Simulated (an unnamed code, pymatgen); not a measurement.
**GaSnAs2: diffraction from a script**

Wanted: positions, intensities and indices of the lines of GaSnAs2. The structure is made up (other elements in a known structure type) and was relaxed with DFT (PBE) in that symmetry; it need not be stable.

Library: pymatgen 2026.9.24; kinematic powder X-ray diffraction, neutral independent atoms without anomalous dispersion, Lorentz-polarisation factor of an unpolarised beam without monochromator. For the neutron runs: kinematic powder neutron diffraction, constant wavelength, bound coherent scattering lengths of natural elements, Lorentz factor 1/(sin² θ cos θ), nuclear scattering alone.

## Run 1: Cu Kα (mean) X-rays, λ = 1.54184 Å

Contents of POSCAR:

```
sample
1.0
    6.1533592200     0.0000000000     0.0000000000
    0.0000000000     6.1533592200     0.0000000000
    0.0000000000     0.0000000000    12.0202406800
Sn As Ga
4 8 4
Direct
0.50000000 0.00000000 0.25000000
0.50000000 0.50000000 0.00000000
0.00000000 0.50000000 0.75000000
0.00000000 0.00000000 0.50000000
0.25000000 0.71582000 0.37500000
0.78418000 0.75000000 0.12500000
0.75000000 0.28418000 0.37500000
0.21582000 0.25000000 0.12500000
0.75000000 0.21582000 0.87500000
0.28418000 0.25000000 0.62500000
0.25000000 0.78418000 0.87500000
0.71582000 0.75000000 0.62500000
0.00000000 0.50000000 0.25000000
0.00000000 0.00000000 0.00000000
0.50000000 0.00000000 0.75000000
0.50000000 0.50000000 0.50000000
```

run.py:

```python
from pymatgen.analysis.diffraction.xrd import ATOMIC_SCATTERING_PARAMS, XRDCalculator
from pymatgen.core import Structure

# the library's third Sn coefficient (2.118) makes f(Sn) 14 % too large; refitted to Waasmaier-Kirfel values
ATOMIC_SCATTERING_PARAMS["Sn"][2][0] = 2.78
s = Structure.from_file("POSCAR")
print(s.composition.formula, "|", len(s), "sites | density %.3f g/cm^3" % s.density)
calc = XRDCalculator(wavelength="CuKa")
pat = calc.get_pattern(s, two_theta_range=(5, 45))
from math import pi
print("  2theta        Q        d        I  hkl")
for tt, d, i, hkls in zip(pat.x, pat.d_hkls, pat.y, pat.hkls):
    if i >= 2:
        print(f"{tt:8.3f} {2 * pi / d:8.4f} {d:8.4f} {i:8.2f}  " + " ".join("(" + " ".join(map(str, h["hkl"])) + ")x%d" % h["multiplicity"] for h in hkls))
```

```console
$ python run.py
```

```text
Ga4 Sn4 As8 | 16 sites | density 4.937 g/cm^3
  2theta        Q        d        I  hkl
  25.270   1.7828   3.5244   100.00  (1 1 2)x8
  26.547   1.8713   3.3577     3.48  (1 0 3)x8
  33.404   2.3423   2.6825     5.49  (2 1 1)x16
  41.508   2.8881   2.1755    24.44  (2 2 0)x4
  42.029   2.9227   2.1498    49.16  (2 0 4)x8
  44.827   3.1076   2.0219     2.17  (3 0 1)x8
```

It took 1.9 s on 4 threads of Arm Neoverse V1, on a shared host, peak memory 0.17 GiB.

6 lines are printed; the strongest is 112 at 25.27° (d = 3.524 Å).

## Run 2: neutrons of λ = 2.52 Å

File sample.cif:

```cif
data_sample
_cell_length_a 6.15336
_cell_length_b 6.15336
_cell_length_c 12.02024
_cell_angle_alpha 90.0000
_cell_angle_beta 90.0000
_cell_angle_gamma 90.0000
_space_group_name_H-M_alt 'I-42d'
_space_group_IT_number 122
loop_
_space_group_symop_operation_xyz
  'x,y,z'
  'y,-x,-z'
  '-x,-y,z'
  '-y,x,-z'
  'x,-y+1/2,-z+1/4'
  'y,x+1/2,z+1/4'
  '-x,y+1/2,-z+1/4'
  '-y,-x+1/2,z+1/4'
  'x+1/2,y+1/2,z+1/2'
  'y+1/2,-x+1/2,-z+1/2'
  '-x+1/2,-y+1/2,z+1/2'
  '-y+1/2,x+1/2,-z+1/2'
  'x+1/2,-y,-z+3/4'
  'y+1/2,x,z+3/4'
  '-x+1/2,y,-z+3/4'
  '-y+1/2,-x,z+3/4'
loop_
_atom_site_label
_atom_site_type_symbol
_atom_site_fract_x
_atom_site_fract_y
_atom_site_fract_z
_atom_site_occupancy
  Sn1 Sn 0.500000 0.000000 0.250000 1
  As1 As 0.250000 0.71582 0.37500 1
  Ga1 Ga 0.000000 0.500000 0.250000 1
```

Contents of run.py:

```python
from pymatgen.analysis.diffraction.neutron import NDCalculator
from pymatgen.io.cif import CifParser

s = CifParser("sample.cif", occupancy_tolerance=1.01).parse_structures(primitive=False)[0]
print(s.composition.formula, "|", len(s), "sites | density %.3f g/cm^3" % s.density)
calc = NDCalculator(wavelength=2.52, debye_waller_factors={"Sn": 0.43, "As": 0.42, "Ga": 0.39})
pat = calc.get_pattern(s, two_theta_range=(0, 80))
print("2theta      d       I   hkl x multiplicity")
for tt, d, i, hkls in zip(pat.x, pat.d_hkls, pat.y, pat.hkls):
    if i >= 1:
        print("%7.3f %7.4f %7.2f  " % (tt, d, i) + " ".join("(" + " ".join(map(str, h["hkl"])) + ")x%d" % h["multiplicity"] for h in hkls))
```

```console
$ python run.py
```

```text
Ga4 Sn4 As8 | 16 sites | density 4.937 g/cm^3
2theta      d       I   hkl x multiplicity
 26.599  5.4774    3.13  (1 0 1)x8
 41.894  3.5244  100.00  (1 1 2)x8
 56.032  2.6825    2.76  (2 1 1)x16
 67.485  2.2684    3.18  (2 1 3)x16
 70.784  2.1755   39.63  (2 2 0)x4
 71.763  2.1498   81.48  (2 0 4)x8
 77.097  2.0219    1.11  (3 0 1)x8
```

Run time: 1.6 s on 4 threads of Arm Neoverse V1 (shared host), peak memory 0.17 GiB.

7 lines are printed; the strongest is 112 at 41.89° (d = 3.524 Å).

**Reading.** The cell of run 1 is tetragonal, I-42d. All indices obey h+k+l=2n, so the lattice is body-centred (I). Further conditions: hhl: 2h+l=4n (conditions on zones mark glide planes, those on rows screw axes). Absences alone leave I4_1md and I-42d; intensities must choose among them. The listed lines don't settle it: they also obey conditions that the true group lacks (for one, hk0: k=2n), since the lines that break them are weak, overlapped or out of range. Groups such as I4_1/amd and I4_1/a, each with conditions of its own, can't be excluded from this list.

[Logs are printed without paths, hosts, clocks, repeated set-up lines and the standing remarks that a program may print on its own settings, such as how far it seeks lower states.]

[A formula made up here can match a known compound.]
